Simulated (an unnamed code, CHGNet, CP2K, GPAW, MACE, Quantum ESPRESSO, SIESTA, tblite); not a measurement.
# Running random packing of W68Si32 (at. %) (85 atoms) with CP2K

Aim: run random packing of W68Si32 (at. %) (85 atoms) in CP2K and see how near its forces come to a plane-wave reference.

Main program and level: CP2K 2026.2; the method is named at each step.

### 1. The starting structure

The cell holds 85 atoms: 58 W and 27 Si. Cell: a = 10.997 Å, b = 10.997 Å, c = 10.997 Å, α = 90.0°, β = 90.0°, γ = 90.0°. 85 atoms (58 W, 27 Si) packed at random in a cube at 14.3 g/cm³ and pushed apart as soft spheres; a start for melting by ab initio MD, not an equilibrated structure. Then every atom was moved at random, 0.02 Å r.m.s. a Cartesian component.

The yardstick, on the same geometry:

- method: Kohn-Sham DFT, PBE, SSSP efficiency 1.3.0 pseudopotentials, plane waves (Quantum ESPRESSO 7.5); sssp-pbe-1.3.0-efficiency, cutoffs 45/360 Ry, Γ point
- r.m.s. force component: 1.689 eV/Å
- longest force: 6.053 eV/Å
- pressure: 26.13 GPa
- time: 5.5 min on 4 MPI ranks of Arm Neoverse V2, shared host
- CPU time: 22 min

### 2. PBE, DZVP-MOLOPT-SR, 350/50 Ry, diagonalisation

Method: Kohn-Sham DFT, PBE, GTH-PBE pseudopotentials, Gaussian and plane waves, DZVP-MOLOPT-SR-GTH, diagonalisation.

The input, input.inp:

```
&GLOBAL
  PROJECT cell
  RUN_TYPE ENERGY_FORCE
  PRINT_LEVEL LOW
&END GLOBAL
&FORCE_EVAL
  METHOD QS
  STRESS_TENSOR ANALYTICAL
  &DFT
    BASIS_SET_FILE_NAME BASIS_MOLOPT
    POTENTIAL_FILE_NAME GTH_POTENTIALS
    &MGRID
      CUTOFF 350
      REL_CUTOFF 50
    &END MGRID
    &QS
      EPS_DEFAULT 1.0E-12
    &END QS
    &SCF
      SCF_GUESS ATOMIC
      EPS_SCF 1.0E-06
      MAX_SCF 200
      ADDED_MOS 67
      &DIAGONALIZATION
        ALGORITHM STANDARD
      &END DIAGONALIZATION
      &SMEAR ON
        METHOD FERMI_DIRAC
        ELECTRONIC_TEMPERATURE [K] 580
      &END SMEAR
      &MIXING
        METHOD BROYDEN_MIXING
        ALPHA 0.15
        NBROYDEN 8
      &END MIXING
      &PRINT
        &RESTART OFF
        &END RESTART
      &END PRINT
    &END SCF
    &XC
      &XC_FUNCTIONAL PBE
      &END XC_FUNCTIONAL
    &END XC
    &PRINT
      &MULLIKEN ON
      &END MULLIKEN
      &LOWDIN ON
      &END LOWDIN
      &MO ON
        EIGENVALUES T
        OCCUPATION_NUMBERS T
        MO_INDEX_RANGE 449 472
        &EACH
          QS_SCF 0
        &END EACH
        ADD_LAST NUMERIC
      &END MO
    &END PRINT
  &END DFT
  &SUBSYS
    &CELL
      A 10.99740 0.00000 0.00000
      B 0.00000 10.99740 0.00000
      C 0.00000 0.00000 10.99740
    &END CELL
    &COORD
      SCALED
      W 0.95017 0.75453 0.06858
      W 0.79734 0.61216 0.15600
      W 0.71822 0.43554 0.04299
      W 0.50166 0.49535 0.63838
      W 0.29484 0.73318 0.19918
      W 0.65218 0.90658 0.74726
      W 0.31549 0.06973 0.45087
      W 0.50235 0.48589 0.94159
      W 0.58709 0.14114 0.43911
      W 0.46533 0.78854 0.34043
      W 0.22342 0.62877 0.57106
      W 0.41789 0.25408 0.64038
      W 0.24398 0.39709 0.58226
      W 0.91316 0.91096 0.88286
      W 0.33066 0.54270 0.07857
      W 0.33801 0.44788 0.78401
      W 0.65912 0.13160 0.70808
      W 0.85993 0.85623 0.66626
      W 0.03173 0.71746 0.82797
      W 0.16695 0.72116 0.01030
      W 0.11563 0.97703 0.40195
      W 0.89767 0.19401 0.46784
      W 0.38517 0.67194 0.73195
      W 0.47753 0.03403 0.61540
      W 0.88158 0.12239 0.96218
      W 0.87717 0.07810 0.68015
      W 0.96855 0.35377 0.94585
      W 0.76138 0.52617 0.36657
      W 0.99699 0.15150 0.25426
      W 0.72979 0.88889 0.12428
      W 0.95993 0.69071 0.54914
      W 0.47030 0.01534 0.29632
      W 0.18326 0.50023 0.38882
      W 0.29788 0.89911 0.63976
      W 0.13291 0.20821 0.42876
      W 0.40907 0.26879 0.37924
      W 0.60553 0.91735 0.46785
      W 0.02159 0.38990 0.50297
      W 0.55119 0.29824 0.81858
      W 0.58383 0.25460 0.21555
      W 0.33691 0.09464 0.78727
      W 0.79042 0.80033 0.32379
      W 0.84654 0.45095 0.63451
      W 0.18309 0.18793 0.64985
      W 0.49844 0.46288 0.22442
      W 0.23798 0.94932 0.20572
      W 0.79946 0.27154 0.80936
      W 0.54516 0.64586 0.09319
      W 0.83274 0.64489 0.75121
      W 0.66042 0.21795 0.00356
      W 0.07188 0.34881 0.16482
      W 0.63027 0.79132 0.94400
      W 0.05521 0.53353 0.69064
      W 0.17082 0.26512 0.89742
      W 0.40743 0.50097 0.43112
      W 0.46160 0.92475 0.87045
[... 25 atom lines left out ...]
      Si 0.60068 0.64357 0.77182
      Si 0.28472 0.19189 0.14269
      Si 0.60944 0.36790 0.41616
      Si 0.19099 0.87522 0.83755
    &END COORD
    &KIND W
      BASIS_SET DZVP-MOLOPT-SR-GTH-q14
      POTENTIAL GTH-PBE-q14
    &END KIND
    &KIND Si
      BASIS_SET DZVP-MOLOPT-SR-GTH-q4
      POTENTIAL GTH-PBE-q4
    &END KIND
  &END SUBSYS
  &PRINT
    &FORCES ON
    &END FORCES
    &STRESS_TENSOR ON
    &END STRESS_TENSOR
  &END PRINT
&END FORCE_EVAL
```

Launch:

```
> OMP_NUM_THREADS=1 mpirun -np 4 cp2k.psmp -i input.inp > output.txt
```

Numbers of over 12 decimals in the logs are rounded to 6 here.

The program printed:

```text
CP2K| version string:                                       CP2K version 2026.2
 CP2K| Input file name                                                 input.inp
 GLOBAL| Basis set file name                                        BASIS_MOLOPT
 GLOBAL| Potential file name                                      GTH_POTENTIALS
 GLOBAL| Run type                                                   ENERGY_FORCE
 GLOBAL| Total number of message passing processes                             4
 GLOBAL| Number of threads for this process                                    1
 TOTAL NUMBERS AND MAXIMUM NUMBERS
  Total number of            - Atomic kinds:                                   2
                             - Atoms:                                         85
                             - Shell sets:                                    85
                             - Shells:                                       599
                             - Primitive Cartesian functions:                456
                             - Cartesian basis functions:                   2176
                             - Spherical basis functions:                   1859
  Maximum angular momentum of- Orbital basis functions:                        3
                             - Local part of the GTH pseudopotential:          2
                             - Non-local part of the GTH pseudopotential:      4
 SCF PARAMETERS         Density guess:                                    ATOMIC
                        max_scf:                                             200
                        eps_scf:                                        1.00E-06
                        added MOs                                        67    0
                        Mixing method:                            BROYDEN_MIXING
                                                charge density mixing in g-space
                        Smear method:                                FERMI_DIRAC
                        Electronic temperature [K]:                        580.0
                        Electronic temperature [a.u.]:                  1.84E-03
                        Accuracy threshold:                             1.00E-10
 Extrapolation method: initial_guess
 Number of electrons:                                                        920
 Number of occupied orbitals:                                                460
 Number of molecular orbitals:                                               527
 Number of orbital functions:                                               1859
 Number of independent orbital functions:                                   1859
 SCF WAVEFUNCTION OPTIMIZATION
  Step     Update method      Convergence         Total energy    Change
     1 NoMix/Diag. 0.15E+00    1.30498872     -4101.4079991305 -4.10E+03
     2 Broy./Diag. 0.15E+00    0.27947204     -4079.1597659283  2.22E+01
     3 Broy./Diag. 0.15E+00    0.06290905     -4078.0416782835  1.12E+00
     4 Broy./Diag. 0.15E+00    0.10021453     -4070.6959963552  7.35E+00
     5 Broy./Diag. 0.15E+00    0.02843149     -4064.9750852503  5.72E+00
     6 Broy./Diag. 0.15E+00    0.02212429     -4062.0208696260  2.95E+00
     7 Broy./Diag. 0.15E+00    0.01528564     -4060.8039042350  1.22E+00
[...]
20 Broy./Diag. 0.15E+00    0.00000193     -4061.4936605186 -4.83E-04
    21 Broy./Diag. 0.15E+00    0.00000383     -4061.4937246970 -6.42E-05
    22 Broy./Diag. 0.15E+00    0.00000068     -4061.4936511209  7.36E-05
  *** SCF run converged in    22 steps ***
  Electronic density on regular grids:       -919.9999999998        0.0000000002
  Core density on regular grids:              919.9999999989       -0.0000000011
  Total charge density on r-space grids:       -0.0000000009
  Total charge density g-space grids:          -0.0000000009
  Overlap energy of the core charge distribution:               2.28816e-06
  Self energy of the core charge distribution:              -6215.583560
  Core Hamiltonian energy:                                   1360.976730
  Hartree energy:                                            1278.059211
  Exchange-correlation energy:                               -484.926061
  Electronic entropic energy:                                  -0.019973
  Fermi energy:                                                 0.496539
  Total energy:                                             -4061.493651
  Total energy (extrapolated to T->0):                      -4061.483665
 MO| EIGENVALUES AND OCCUPATION NUMBERS
 MO|
 MO|  Index      Eigenvalue [a.u.]        Eigenvalue [eV]             Occupation
 MO|    449               0.483081              13.145304               1.998686
 MO|    450               0.483297              13.151176               1.998522
 MO|    451               0.485172              13.202193               1.995903
 MO|    452               0.487553              13.266984               1.985105
 MO|    453               0.487622              13.268857               1.984540
 MO|    454               0.489456              13.318772               1.958580
[...]
MO|    470               0.506961              13.795114               0.006843
 MO|    471               0.508393              13.834079               0.003144
 MO|    472               0.509194              13.855865               0.002034
 MO| Sum:                                                             920.000000
 MO| E(Fermi):            0.496539 a.u.         13.511508 eV
 !-----------------------------------------------------------------------------!
                     Mulliken Population Analysis
 #  Atom  Element  Kind  Atomic population                           Net charge
       1     W        1         14.088573                             -0.088573
       2     W        1         13.957286                              0.042714
       3     W        1         14.104616                             -0.104616
       4     W        1         13.982405                              0.017595
       5     W        1         13.935868                              0.064132
       6     W        1         14.056810                             -0.056810
[...]
# Total charge                            920.000000                  0.000000
 !-----------------------------------------------------------------------------!
 LOWDIN POPULATION ANALYSIS
 #  Atom  Element  Kind  Atomic population                           Net charge
[...]
83     Si       2          3.523098                              0.476902
      84     Si       2          3.700839                              0.299161
      85     Si       2          3.439481                              0.560519
 # Total charge                            920.000000                  0.000000
 ENERGY| Total FORCE_EVAL ( QS ) energy [hartree]          -4061.493528
 FORCES| Atomic forces [hartree/bohr]
 FORCES|   Atom     x               y               z               |f|
 FORCES|      1  2.58577048E-03  2.52124510E-02  2.63307559E-02   3.65467180E-02
 FORCES|      2 -3.22921363E-02  3.94178357E-02  3.43235561E-02   6.14382157E-02
 FORCES|      3 -1.22175902E-02 -1.12860283E-02  4.48735460E-03   1.72273125E-02
 FORCES|      4  5.07529278E-02  2.17961294E-02 -2.84036554E-02   6.21103741E-02
 FORCES|      5 -3.68256276E-03 -2.97983525E-02  1.45512220E-02   3.33652685E-02
 FORCES|      6  2.64078490E-02 -3.03728342E-02 -9.23064359E-03   4.12927151E-02
[...]
FORCES|     83 -9.37907082E-03 -2.70390622E-02  2.04573697E-02   3.51792813E-02
 FORCES|     84 -2.60919623E-02  4.06897675E-02 -3.33163045E-02   5.87062503E-02
 FORCES|     85  1.96071179E-02  2.94620251E-02 -3.53722054E-03   3.55663032E-02
 FORCES| Sum    -5.50062053E-04 -8.97849867E-04  2.20724072E-04
 FORCES| Total atomic force                                       1.07583538E-03
 STRESS| Analytical stress tensor [bar]
 STRESS|                        x                   y                   z
 STRESS|      x        2.44805618542E+05   4.44133619662E+03   9.03830793312E+03
 STRESS|      y        4.44133619662E+03   2.79835851643E+05  -1.00655340970E+04
 STRESS|      z        9.03830793312E+03  -1.00655340970E+04   2.46145055306E+05
 STRESS| 1/3 Trace                                             2.56928841830E+05
```

Banners, paths, timers and routine set-up lines are dropped from the logs unmarked, and long logs keep their key lines alone; longer cuts are marked.

Against the reference:

| Quantity | Value |
| --- | --- |
| r.m.s. force component | 1.638 eV/Å |
| r.m.s. difference of force components | 74.23 meV/Å |
| longest difference of force vectors | 279 meV/Å |
| force difference over r.m.s. force | 4.394 % |
| slope of forces against the reference's | 0.9689 |
| correlation of force components | 0.9995 |
| pressure | 25.69 GPa |
| pressure difference | -0.4341 GPa |

Length of the force difference by element (eV/Å):

| element | atoms | mean | most |
| --- | --- | --- | --- |
| Si | 27 | 0.038 | 0.075 |
| W | 58 | 0.14 | 0.28 |

Local excerpt of 13 atoms (numbers count through the whole input) about W22, which has 7 bonded neighbours where the commonest count for W is 8; x, y, z are measured from there.

| atom | x | y | z | distance (Å) | bonds | Mulliken charge (e) | Fx | Fy | Fz (eV/Å) |
| --- | --- | --- | --- | --- | --- | --- | --- | --- | --- |
| W22 | 0.00 | 0.00 | 0.00 | 0.00 | 7 | -0.05 | -1.22 | -0.57 | 1.58 |
| Si81 | -1.22 | 1.25 | -1.73 | 2.46 | 7 | 0.14 | -0.17 | 0.48 | 1.75 |
| Si80 | 0.05 | -2.52 | 0.07 | 2.52 | 8 | -0.02 | 0.12 | -1.38 | -0.14 |
| W38 | 1.36 | 2.15 | 0.39 | 2.58 | 8 | -0.06 | -3.44 | 0.92 | -1.91 |
| W35 | 2.59 | 0.16 | -0.43 | 2.63 | 7 | 0.15 | 2.92 | 2.04 | -2.99 |
| W29 | 1.09 | -0.47 | -2.35 | 2.63 | 10 | 0.01 | -1.05 | -1.46 | -1.38 |
| W26 | -0.23 | -1.27 | 2.33 | 2.67 | 8 | -0.01 | 1.92 | 0.38 | 1.00 |
| Si74 | -1.46 | -1.84 | -1.31 | 2.69 | 8 | -0.05 | -0.93 | 0.16 | -0.31 |
| Si78 | 1.25 | 1.32 | 2.83 | 3.37 | 9 | 0.01 | 0.04 | -1.62 | 0.27 |
| Si72 | -2.64 | 1.53 | 1.46 | 3.38 | 8 | -0.01 | 1.09 | -1.70 | 2.44 |
| W43 | -0.56 | 2.83 | 1.83 | 3.41 | 7 | 0.04 | -1.82 | -0.41 | -1.08 |
| W21 | 2.40 | -2.39 | -0.72 | 3.46 | 8 | -0.19 | -1.69 | 1.04 | -0.75 |
| W9 | -3.42 | -0.58 | -0.32 | 3.48 | 9 | 0.07 | 3.54 | 3.17 | 2.38 |

Forces lie 4.4 % from the reference's.

The difference per atom is largest on W (0.14 eV/Å on average, against 0.038 on Si).

(Part 1 of 2 ends here.)

[Also dropped from logs without a mark: logging warnings of Python, and SIESTA's first energy breakdown and zero terms.]

[Logs are printed without paths, hosts, clocks, repeated set-up lines and the standing remarks that a program may print on its own settings, such as how far it seeks lower states.]

[Hosts, paths, dates, database ids (printed as entryN), source tags and the programs' standing remarks are cut or masked in the printed files.]
